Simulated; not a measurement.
# Dielectric response of MgF2 (110) films, part 2 of 5

Aim: the electronic and static ε of rutile MgF2 (110) from films of several thicknesses in a field.

Plane-wave DFT, PBE, built-in PAW (the session's first sound run).

So far. Step 2 (Relaxation, 12 atoms, units 2): The gap is 6.07 eV, with the valence edge 9.18 eV and the conduction edge 3.12 eV under the upper vacuum level.

**3. Atoms held, 12 atoms, units 2, field 0.05 V/Å**

A sawtooth potential applies the field, turning back in the middle of the vacuum. With the dipole correction the typed value is the field outside the slab. The induced dipole is small, so the SCF threshold is tight.

Contents of input.yaml:

```yaml
crystal:
  lattice:
    - [3.052, 0.0, 0.0]
    - [0.0, 6.54073773, 0.0]
    - [0.0, 0.0, 23.847419527]
  atoms:
    - { symbol: F, position: [0.0, 0.5, 0.3691220419] }
    - { symbol: Mg, position: [0.0, 0.0, 0.4404703944] }
    - { symbol: Mg, position: [0.5, 0.5, 0.4164353984] }
    - { symbol: F, position: [0.5, 0.8108967741, 0.4267691627] }
    - { symbol: F, position: [0.5, 0.1891032259, 0.4267691627] }
    - { symbol: F, position: [0.0, 0.5, 0.4787082564] }
    - { symbol: F, position: [0.0, 0.0, 0.5212917435] }
    - { symbol: Mg, position: [0.0, 0.5, 0.5595296057] }
    - { symbol: Mg, position: [0.5, 0.0, 0.5835646016] }
    - { symbol: F, position: [0.5, 0.310896774, 0.5732308371] }
    - { symbol: F, position: [0.5, 0.689103226, 0.5732308371] }
    - { symbol: F, position: [0.0, 0.0, 0.6308779583] }
kpoints:
  mp_grid: { grid: [8, 4, 1] }
hamiltonian:
  xc: pbe
scf:
  occupations: { method: fixed }
  convergence: { dr2_threshold: 1.0e-10 }
efield:
  axis: 3
  dipole_correction: true
  ramp_position: 0.97
  ramp_width: 0.06
  amplitude: 0.05
output:
  write_potential: true
  write_density: true
  volumetric_format: npy
```

Command:

```sh
dft run input.yaml --threads 8 --pin off --max-ram 12288MiB --backend cpu --events-out ev --progress --plain --runs-dir out
```

Numbers of over 12 decimals in the logs are rounded to 6 here.

Output:

```text
[...]
Crystal: 12 atoms, lattice volume = 476.050 Å³
Basis set: ecut = 420 eV, 9229 PW (Γ)
Bands: 60, of which v1, the nominal top of the filled ones, is band 48 counted from 1 (47 counted from 0)
Symmetry: 4 space group operations
k-points: 15 of 32
[...]
SCF iter   1: F=—  HF=-14186.966078 eV  |F-HF|=—  |Δ(HF+E_count)|=         —  Δρ=6.73e-2  dr2=1.99e1  ethr=3.10e-3  p=0.038 e·Å  D=1.45e-2 V/Å  ΔV_dip=-0.35 eV  dr2_dipole=2.33e-4  V_vac-E_F(+/−)=13.31/12.56 eV  ⟨swp⟩=5.4  Hψ=3050  notcnv=0  defer=147
[...]
SCF iter  12: F=-14180.875648 eV  HF=-14180.875648 eV  |F-HF|=1.31e-10  |Δ(HF+E_count)|=  5.09e-11  Δρ=4.67e-8  dr2=4.10e-12  ethr=1.00e-12  p=0.020 e·Å  D=7.64e-3 V/Å  ΔV_dip=-0.18 eV  dr2_dipole=4.61e-15  V_vac-E_F(+/−)=9.55/8.64 eV  ⟨swp⟩=19.0  Hψ=4471  notcnv=0
SCF 1 converged in 12 iterations: F = -14180.875648 eV  dr2 = 4.10e-12
[...]
SCF converged after 12 iterations
[...]
Free energy (F): -14180.875648 eV
[...]
Internal energy: -14180.875648 eV  (E = F + TS)
E sigma→0 (E₀):  -14180.875648 eV
Fermi energy:    -5.694558 eV
Dipole field:    D = 0.007644 V/Å  (p = 0.020110 e·Å, saw-weighted, corrected)
Work function:   not extracted (applied field tilts the vacuum); planar V_es + V_field profile in the machine report
[...]
--- Band table (eV; the first three rows and the last of 15) ---
  k-point 0: bands = [... 44 lower, -6.1319, -6.0508, -5.9084, -5.7570, 0.2977, 1.2635, 2.7608, 3.3043, ... 8 higher]
  k-point 1: bands = [... 44 lower, -6.1311, -6.0516, -5.9346, -5.7907, 0.6276, 1.4531, 2.8979, 3.0478, ... 8 higher]
  k-point 2: bands = [... 44 lower, -6.1303, -6.0576, -5.9564, -5.8260, 1.3333, 1.4340, 2.5623, 2.6021, ... 8 higher]
  k-point 14: bands = [... 44 lower, -6.0443, -5.9015, -5.8563, -5.7087, 4.3993, 4.5408, 5.4380, 5.5252, ... 8 higher]
```

Run time: 12 s. Hardware: 8 threads of Arm Neoverse N1, shared host; peak memory 1.4 GiB; 90 s of CPU time.

This step gave:

| Quantity | Value |
| --- | --- |
| gap on the k-mesh | 5.992 eV |
| dipole along the normal | 0.02011 e·Å |

The dipole is 0.0201 e·Å, and the gap on the mesh 5.992 eV.

**4. Single point, 12 atoms, units 2, field -0.05 V/Å**

input.yaml: that of step 3 with these lines changed.

```diff
@@ -30,3 +30,3 @@
   ramp_width: 0.06
-  amplitude: 0.05
+  amplitude: -0.05
 output:
```

Output:

```text
[...]
Crystal: 12 atoms, lattice volume = 476.050 Å³
Basis set: ecut = 420 eV, 9229 PW (Γ)
Bands: 60, of which v1, the nominal top of the filled ones, is band 48 counted from 1 (47 counted from 0)
Symmetry: 4 space group operations
k-points: 15 of 32
[...]
k-point 0: bands = [... 44 lower, -6.1320, -6.0509, -5.9082, -5.7571, 0.2976, 1.2635, 2.7608, 3.3063, ... 8 higher]
  k-point 1: bands = [... 44 lower, -6.1313, -6.0517, -5.9345, -5.7909, 0.6274, 1.4531, 2.8978, 3.0479, ... 8 higher]
  k-point 2: bands = [... 44 lower, -6.1305, -6.0577, -5.9563, -5.8262, 1.3322, 1.4350, 2.5628, 2.6014, ... 8 higher]
  k-point 14: bands = [... 44 lower, -6.0442, -5.9016, -5.8562, -5.7089, 4.3978, 4.5423, 5.4371, 5.5259, ... 8 higher]
[key lines of the parts left out:]
SCF converged after 12 iterations
Free energy (F): -14180.875650 eV
Fermi energy:    -5.694717 eV
Dipole field:    D = -0.007664 V/Å  (p = -0.020164 e·Å, saw-weighted, corrected)
```

It took 12 s on 8 threads; peak memory 1.4 GiB.

The dipole is -0.0202 e·Å, and the gap on the mesh 5.992 eV.

**5. Response with the atoms held, 12 atoms, units 2**

This step: plane-wave DFT, PBE, built-in PAW; response to a field along the normal, atoms held.

The two fields give this film's response with the atoms held: the electronic part.

This step gave:

| Item | Value |
| --- | --- |
| equivalent conductor thickness p/(ε₀AE) | 3.651 Å |
| distance between the outer atoms | 6.242 Å |
| thickness | 6.541 Å |

Local field over the applied field, running mean. From the potentials at -0.05 and 0.05 V/Å; running mean over 3.27 Å, taken twice. Table of local field over applied field by z:

```csv
z (Å),local field over applied field
3.88,0.987
4.32,0.999
4.77,0.997
5.22,0.992
5.66,0.982
5.96,0.972
6.41,0.949
6.86,0.916
7.30,0.873
7.75,0.821
8.20,0.764
8.64,0.705
9.09,0.649
9.54,0.600
9.84,0.573
10.28,0.541
10.73,0.519
11.18,0.505
11.63,0.499
12.07,0.498
12.52,0.503
12.97,0.513
13.41,0.532
13.86,0.561
14.16,0.586
14.61,0.632
15.05,0.686
15.50,0.744
15.95,0.803
16.40,0.857
16.84,0.903
17.29,0.939
17.74,0.965
18.03,0.977
18.48,0.990
18.93,0.996
19.38,0.999
19.82,0.999
```

The induced electron density oscillates, so the rows of the table below give means over windows of 1.34 Å about each position, cut where the curve ends. Its maxima inside the range that stand out by 2 % of the span (Å: e/Å³ per V/Å): 8.2: 0.00179, 8.9: 0.00151, 9.5: 0.00122, 10.3: 5.3e-4, 11.6: 9.3e-4, 13.0: 0.00106, 13.9: 4.3e-4, 14.5: -0.00109, 15.2: -7.2e-4. Its minima: 8.6: 7.2e-4, 9.4: 0.00109, 10.0: -4.4e-4, 10.9: -0.00106, 12.2: -9.3e-4, 13.6: -5.3e-4, 14.3: -0.00122, 14.9: -0.00151, 15.6: -0.00179.

Electrons, planar mean, per unit field. Induced electron density against z; means over each step:

```csv
z (Å),induced electron density (e/Å³ per V/Å)
4.55,4.0e-7
5.89,1.8e-5
7.23,4.7e-4
8.57,0.00135
9.91,5.0e-4
11.25,-3.0e-4
12.59,3.0e-4
13.93,-4.8e-4
15.27,-0.00135
16.61,-4.9e-4
17.95,-1.9e-5
19.29,-4.6e-7
```

By hand: between -0.05 and 0.05 V/Å the dipole changes by 0.04027 e·Å, a slope of 0.4027 e·Å²/V. A perfect conductor of thickness t has p = ε₀AEt, so t = 180.95 × 0.4027 / 19.962 = 3.65 Å (e/ε₀ = 180.95 V·Å, A in Å²).

The induced dipole is that of a conductor 3.65 Å thick.

**6. Field on, atoms free, 12 atoms, field 0.05 V/Å**

This step: plane-wave DFT, PBE, built-in PAW.

Now the atoms may follow the field. A weak field makes forces of meV/Å to tens of meV/Å, so the force tolerance is set well below the usual one.

input.yaml: that of step 4 with these lines changed.

```diff
@@ -30,3 +30,6 @@
   ramp_width: 0.06
-  amplitude: -0.05
+  amplitude: 0.05
+relax:
+  f_tol: 0.0006
+  max_steps: 70
 output:
```

Output:

```text
[...]
Crystal: 12 atoms, lattice volume = 476.050 Å³
Basis set: ecut = 420 eV, 9229 PW (Γ), exchange–correlation on 48×90×320 points (8 copies of the dense FFT grid, shifted against one another)
Bands: 60, of which v1, the nominal top of the filled ones, is band 48 counted from 1 (47 counted from 0)
Symmetry: 4 space group operations
k-points: 15 of 32
[...]
SCF iter   1: F=—  HF=-14186.964864 eV  |F-HF|=—  |Δ(HF+E_count)|=         —  Δρ=6.73e-2  dr2=1.99e1  ethr=3.10e-3  p=0.038 e·Å  D=1.45e-2 V/Å  ΔV_dip=-0.35 eV  dr2_dipole=2.33e-4  V_vac-E_F(+/−)=13.31/12.56 eV  ⟨swp⟩=5.4  Hψ=2989  notcnv=0  defer=144
[...]
SCF iter  12: F=-14180.874930 eV  HF=-14180.874930 eV  |F-HF|=3.82e-11  |Δ(HF+E_count)|=  1.60e-10  Δρ=4.45e-8  dr2=3.81e-12  ethr=1.00e-12  p=0.020 e·Å  D=7.65e-3 V/Å  ΔV_dip=-0.18 eV  dr2_dipole=8.40e-15  V_vac-E_F(+/−)=9.55/8.64 eV  ⟨swp⟩=7.0  Hψ=4507  notcnv=0
SCF 1 converged in 12 iterations: F = -14180.874930 eV  dr2 = 3.81e-12
[...]
relax step   1: F+E_penalty+E_count = -14180.87493014 eV  Δ(F+E_penalty+E_count) = +0.000e0 eV  max|allowed force component| = 5.007e-2 eV/Å  Δτ_max = 0.0000 Å  (12 SCF iters, accepted)
[...]
SCF iter   7: F=-14180.875158 eV  HF=-14180.875158 eV  |F-HF|=1.20e-10  |Δ(HF+E_count)|=  1.64e-10  Δρ=1.48e-7  dr2=3.37e-11  ethr=1.00e-12  p=0.027 e·Å  D=1.01e-2 V/Å  ΔV_dip=-0.24 eV  dr2_dipole=1.96e-14  V_vac-E_F(+/−)=9.55/8.70 eV  ⟨swp⟩=7.3  Hψ=4661  notcnv=0
SCF 2 converged in 7 iterations: F = -14180.875158 eV  dr2 = 3.37e-11
[...]
relax step   2: F+E_penalty+E_count = -14180.87515822 eV  Δ(F+E_penalty+E_count) = -2.281e-4 eV  max|allowed force component| = 2.608e-2 eV/Å  Δτ_max = 0.0017 Å  (7 SCF iters, accepted)
SCF iter   1: F=—  HF=-14180.875258 eV  |F-HF|=—  |Δ(HF+E_count)|=         —  Δρ=4.21e-5  dr2=4.75e-5  ethr=2.87e-7  p=0.027 e·Å  D=1.01e-2 V/Å  ΔV_dip=-0.24 eV  dr2_dipole=1.83e-5  V_vac-E_F(+/−)=9.55/8.70 eV  ⟨swp⟩=2.0  Hψ=1527  notcnv=0  defer=150
[...]
SCF iter   7: F=-14180.875227 eV  HF=-14180.875227 eV  |F-HF|=3.09e-11  |Δ(HF+E_count)|=  2.18e-11  Δρ=1.14e-7  dr2=2.49e-11  ethr=1.00e-12  p=0.032 e·Å  D=1.21e-2 V/Å  ΔV_dip=-0.29 eV  dr2_dipole=5.06e-13  V_vac-E_F(+/−)=9.55/8.75 eV  ⟨swp⟩=7.0  Hψ=4339  notcnv=0
SCF 3 converged in 7 iterations: F = -14180.875227 eV  dr2 = 2.49e-11
relax step   3: F+E_penalty+E_count = -14180.87522651 eV  Δ(F+E_penalty+E_count) = -6.829e-5 eV  max|allowed force component| = 3.922e-3 eV/Å  Δτ_max = 0.0010 Å  (7 SCF iters, accepted)
[...]
relax step   4: F+E_penalty+E_count = -14180.87522886 eV  Δ(F+E_penalty+E_count) = -2.356e-6 eV  max|allowed force component| = 7.168e-4 eV/Å  Δτ_max = 0.0003 Å  (5 SCF iters, accepted)
SCF iter   1: F=—  HF=-14180.875229 eV  |F-HF|=—  |Δ(HF+E_count)|=         —  Δρ=3.38e-6  dr2=8.40e-8  ethr=9.85e-10  p=0.032 e·Å  D=1.22e-2 V/Å  ΔV_dip=-0.29 eV  dr2_dipole=6.75e-10  V_vac-E_F(+/−)=9.55/8.75 eV  ⟨swp⟩=3.0  Hψ=2472  notcnv=0  defer=110
[...]
SCF iter   5: F=-14180.875229 eV  HF=-14180.875229 eV  |F-HF|=2.18e-11  |Δ(HF+E_count)|=  1.46e-11  Δρ=4.25e-8  dr2=3.88e-12  ethr=1.00e-12  p=0.032 e·Å  D=1.22e-2 V/Å  ΔV_dip=-0.29 eV  dr2_dipole=7.13e-15  V_vac-E_F(+/−)=9.55/8.75 eV  ⟨swp⟩=6.0  Hψ=4097  notcnv=0
SCF 5 converged in 5 iterations: F = -14180.875229 eV  dr2 = 3.88e-12
relax step   5: F+E_penalty+E_count = -14180.87522899 eV  Δ(F+E_penalty+E_count) = -1.250e-7 eV  max|allowed force component| = 9.684e-5 eV/Å  Δτ_max = 0.0001 Å  (5 SCF iters, accepted)
NSCF: frozen V_eff on 15 k-points
the band table was solved once a step of the walk had ended and its energy, with any forces and stress, was formed, with the checks that follow a solve (5651 applications of the Hamiltonian). They found nothing against the state; the energy, forces and stress were not computed again (output.eigenvalues in the input reference)
[...]
SCF converged after 5 iterations
[...]
Free energy (F): -14180.875229 eV
[...]
Internal energy: -14180.875229 eV  (E = F + TS)
E sigma→0 (E₀):  -14180.875229 eV
Fermi energy:    -5.746600 eV
Dipole field:    D = 0.012202 V/Å  (p = 0.032101 e·Å, saw-weighted, corrected)
Work function:   not extracted (applied field tilts the vacuum); planar V_es + V_field profile in the machine report
[...]
--- Forces (eV/Å), atoms counted from 1 ---
  atom   1  F     -0.00000000    -0.00000000     0.00000693
  atom   2  Mg     0.00000000     0.00000000    -0.00009784
  atom   3  Mg    -0.00000000     0.00000000     0.00001181
  atom   4  F     -0.00000000     0.00001274     0.00002318
  atom   5  F      0.00000000    -0.00001274     0.00002318
  atom   6  F     -0.00000000    -0.00000000     0.00002591
  atom   7  F     -0.00000000    -0.00000000     0.00002752
  atom   8  Mg     0.00000000     0.00000000    -0.00009013
  atom   9  Mg    -0.00000000    -0.00000000     0.00000299
  atom  10  F     -0.00000000    -0.00001249     0.00002010
  atom  11  F      0.00000000     0.00001249     0.00002010
  atom  12  F     -0.00000000     0.00000000     0.00001429
  max |Σ_I F_I| component: 1.20e-5 eV/Å
--- Band table (eV; the first three rows and the last of 15) ---
  k-point 0: bands = [... 44 lower, -6.1818, -6.0863, -5.8612, -5.8047, 0.3003, 1.2615, 2.7689, 3.3544, ... 8 higher]
  k-point 1: bands = [... 44 lower, -6.1660, -6.0858, -5.8910, -5.8386, 0.6308, 1.4505, 2.9021, 3.0547, ... 8 higher]
  k-point 2: bands = [... 44 lower, -6.1409, -6.0916, -5.9195, -5.8744, 1.3648, 1.4042, 2.5731, 2.5926, ... 8 higher]
  k-point 14: bands = [... 44 lower, -5.9978, -5.9423, -5.8106, -5.7609, 4.4474, 4.4945, 5.4604, 5.5027, ... 8 higher]
--- Relaxed structure (5 steps of the walk, 5 accepted, 0 SCFs on fresh bases) ---
  F+E_penalty+E_count = -14180.87522899 eV   max|allowed force component| = 9.684e-5 eV/Å
  atoms:
    - { symbol: F, position: [0, 0.5, 0.369104] }
    - { symbol: Mg, position: [0, 0, 0.440555] }
    - { symbol: Mg, position: [0.500000, 0.5, 0.416533] }
    - { symbol: F, position: [0.500000, 0.810934, 0.426687] }
    - { symbol: F, position: [0.500000, 0.189066, 0.426687] }
    - { symbol: F, position: [0, 0.5, 0.478698] }
    - { symbol: F, position: [0, 0, 0.521288] }
    - { symbol: Mg, position: [0, 0.5, 0.559612] }
    - { symbol: Mg, position: [0.500000, 0, 0.583668] }
    - { symbol: F, position: [0.500000, 0.310866, 0.573151] }
    - { symbol: F, position: [0.500000, 0.689134, 0.573151] }
    - { symbol: F, position: [0, 0, 0.630866] }
```

It took 32 s on 8 threads; peak memory 1.4 GiB; 4.1 min of CPU time.

No atom moved by 0.005 Å in the relaxation.

This step gave:

```
gap on the k-mesh       : 6.047 eV
dipole along the normal : 0.03210 e·Å
```

The relaxation took 5 steps and lowered the energy by 3.0e-4 eV; the largest force on the free atoms ends at 9.7e-5 eV/Å.

The dipole is 0.0321 e·Å, and the gap on the mesh 6.047 eV.

**7. Field on, atoms free, 12 atoms, field -0.05 V/Å**

The opposite sign, again from the field-free geometry; the difference of the two cancels what relaxes without a field.

input.yaml: that of step 6 with these lines changed.

```diff
@@ -30,3 +30,3 @@
   ramp_width: 0.06
-  amplitude: 0.05
+  amplitude: -0.05
 relax:
```

Output:

```text
[...]
Crystal: 12 atoms, lattice volume = 476.050 Å³
Basis set: ecut = 420 eV, 9229 PW (Γ), exchange–correlation on 48×90×320 points (8 copies of the dense FFT grid, shifted against one another)
Bands: 60, of which v1, the nominal top of the filled ones, is band 48 counted from 1 (47 counted from 0)
Symmetry: 4 space group operations
k-points: 15 of 32
[...]
- { symbol: F, position: [0.500000, 0.810866, 0.426849] }
    - { symbol: F, position: [0.500000, 0.189134, 0.426849] }
    - { symbol: F, position: [0, 0.5, 0.478712] }
    - { symbol: F, position: [0, 0, 0.521302] }
    - { symbol: Mg, position: [0, 0.5, 0.559445] }
    - { symbol: Mg, position: [0.500000, 0, 0.583467] }
    - { symbol: F, position: [0.500000, 0.310934, 0.573313] }
    - { symbol: F, position: [0.500000, 0.689066, 0.573313] }
    - { symbol: F, position: [0, 0, 0.630896] }
[key lines of the parts left out:]
SCF converged after 5 iterations
Free energy (F): -14180.875229 eV
Fermi energy:    -5.746600 eV
Dipole field:    D = -0.012202 V/Å  (p = -0.032101 e·Å, saw-weighted, corrected)
```

It took 32 s on 8 threads; peak memory 1.4 GiB.

No atom moved by 0.005 Å in the relaxation.

The relaxation took 5 steps and lowered the energy by 3.0e-4 eV; the largest force on the free atoms ends at 9.7e-5 eV/Å.

The dipole is -0.0321 e·Å, and the gap on the mesh 6.047 eV.

**8. Response with the atoms relaxed, 12 atoms, units 2**

This step: plane-wave DFT, PBE, built-in PAW; response to a field along the normal, atoms relaxed.

The two relaxed runs give the static response.

This step gave:

```yaml
equivalent_conductor_thickness_p_eps_0ae: 5.820 Å
```

Local field over the applied field, running mean. From the potentials at -0.05 and 0.05 V/Å; running mean over 3.27 Å, taken twice. Table of local field over applied field by z:

```csv
z (Å),local field over applied field
3.88,0.988
4.32,0.999
4.77,0.997
5.22,0.991
5.66,0.982
5.96,0.974
6.41,0.951
6.86,0.900
7.30,0.833
7.75,0.743
8.20,0.637
8.64,0.534
9.09,0.430
9.54,0.331
9.84,0.288
10.28,0.233
10.73,0.195
11.18,0.190
11.63,0.182
12.07,0.181
12.52,0.187
12.97,0.190
13.41,0.219
13.86,0.268
14.16,0.308
14.61,0.395
15.05,0.500
15.50,0.603
15.95,0.707
16.40,0.807
16.84,0.879
17.29,0.936
17.74,0.969
18.03,0.978
18.48,0.988
18.93,0.996
19.38,0.999
19.82,0.999
```

The induced dipole is that of a conductor 5.82 Å thick.

**9. Relaxation, 18 atoms, units 3**

This step: plane-wave DFT, PBE, built-in PAW.

System of this step: MgF2 (110), 3 units. The cell holds 18 atoms: 12 F and 6 Mg. Its edges and angles: a = 3.052 Å, b = 6.541 Å, c = 27.118 Å, α = 90.0°, β = 90.0°, γ = 90.0°. It derives from MgF2 (rutile MgF2). Vacuum lies along c.

The next thickness, treated alike, so that differences show the interior and the faces cancel.

Contents of input.yaml:

```yaml
crystal:
  lattice:
    - [3.052, 0.0, 0.0]
    - [0.0, 6.54073773, 0.0]
    - [0.0, 0.0, 27.11778839]
  atoms:
    - { symbol: F, position: [0.0, 0.5, 0.331885472] }
    - { symbol: Mg, position: [0.0, 0.0, 0.3794013429] }
    - { symbol: Mg, position: [0.5, 0.5, 0.3794013429] }
    - { symbol: F, position: [0.5, 0.803, 0.3794013429] }
    - { symbol: F, position: [0.5, 0.197, 0.3794013429] }
    - { symbol: F, position: [0.0, 0.5, 0.4269172138] }
    - { symbol: F, position: [0.0, 0.0, 0.4524841291] }
    - { symbol: Mg, position: [0.0, 0.5, 0.5] }
    - { symbol: Mg, position: [0.5, 0.0, 0.5] }
    - { symbol: F, position: [0.5, 0.303, 0.5] }
    - { symbol: F, position: [0.5, 0.697, 0.5] }
    - { symbol: F, position: [0.0, 0.0, 0.5475158709] }
    - { symbol: F, position: [0.0, 0.5, 0.5730827862] }
    - { symbol: Mg, position: [0.0, 0.0, 0.6205986571] }
    - { symbol: Mg, position: [0.5, 0.5, 0.6205986571] }
    - { symbol: F, position: [0.5, 0.803, 0.6205986571] }
    - { symbol: F, position: [0.5, 0.197, 0.6205986571] }
    - { symbol: F, position: [0.0, 0.5, 0.668114528] }
kpoints:
  mp_grid: { grid: [8, 4, 1] }
hamiltonian:
  xc: pbe
scf:
  occupations: { method: fixed }
  convergence: { dr2_threshold: 1.0e-09 }
efield:
  axis: 3
  dipole_correction: true
  ramp_position: 0.97
  ramp_width: 0.06
relax:
  f_tol: 0.003
  max_steps: 100
output:
  eigenvalues: true
  write_potential: true
  write_density: true
  volumetric_format: npy
  elf: true
```

Output:

```text
[...]
Crystal: 18 atoms, lattice volume = 541.334 Å³
Basis set: ecut = 420 eV, 10485 PW (Γ), exchange–correlation on 48×90×384 points (8 copies of the dense FFT grid, shifted against one another)
Bands: 90, of which v1, the nominal top of the filled ones, is band 72 counted from 1 (71 counted from 0)
Symmetry: 4 space group operations
k-points: 15 of 32
[...]
- { symbol: F, position: [-3.101457504725483e-19, 0, 0.548145] }
    - { symbol: F, position: [-9.833212568246996e-19, 0.500000, 0.575076] }
    - { symbol: Mg, position: [3.5988051423964105e-19, 0, 0.619869] }
    - { symbol: Mg, position: [0.5, 0.500000, 0.629024] }
    - { symbol: F, position: [0.5, 0.811974, 0.627837] }
    - { symbol: F, position: [0.5, 0.188026, 0.627837] }
    - { symbol: F, position: [-1.638249306220382e-18, 0.500000, 0.671436] }
[key lines of the parts left out:]
SCF converged after 7 iterations
Free energy (F): -21271.760900 eV
Fermi energy:    -4.372926 eV
Dipole field:    D = -0.000000 V/Å  (p = -0.000000 e·Å, saw-weighted, corrected)
Work function:   Φ+ = 8.8010 eV   Φ− = 8.8010 eV
```

Run time: 2.1 min. Hardware: 8 threads; peak memory 2.2 GiB.

The steps of the relaxation:

```csv
step,energy less that of the first step (eV),largest force component (eV/Å)
1,0.0000,1.3972
2,-0.2727,1.1838
3,-0.5030,0.2351
4,-0.5144,0.0314
5,-0.5147,0.0099
6,-0.5147,0.0008
```

Forces are held to the 4 operations that the run works with; a distortion that breaks them can't arise in this run.

The atoms that moved most (Å):

```csv
atom,dx,dy,dz,length
Mg3,0.000,0.000,-0.228,0.228
Mg15,0.000,0.000,0.228,0.228
F16,0.000,0.059,0.196,0.205
F17,0.000,-0.059,0.196,0.205
F4,0.000,0.059,-0.196,0.205
F5,0.000,-0.059,-0.196,0.205
F1,0.000,0.000,-0.090,0.090
F18,0.000,0.000,0.090,0.090
```

The relaxation took 6 steps and lowered the energy by 0.51 eV; the largest force on the free atoms ends at 8.2e-4 eV/Å.

The gap is 5.86 eV, with the valence edge 8.80 eV and the conduction edge 2.94 eV under the upper vacuum level.

[end of part 2 of 5]

[Logs are printed without paths, hosts, clocks, repeated set-up lines and the standing remarks that a program may print on its own settings, such as how far it seeks lower states.]

[Hosts, paths, dates, database ids (printed as entryN), source tags and the programs' standing remarks are cut or masked in the printed files.]

[Maps of the electrostatic potential energy from the program leave out the sawtooth potential of an applied field or a dipole correction, so their vacuum need not be flat; planar profiles and work functions include it.]
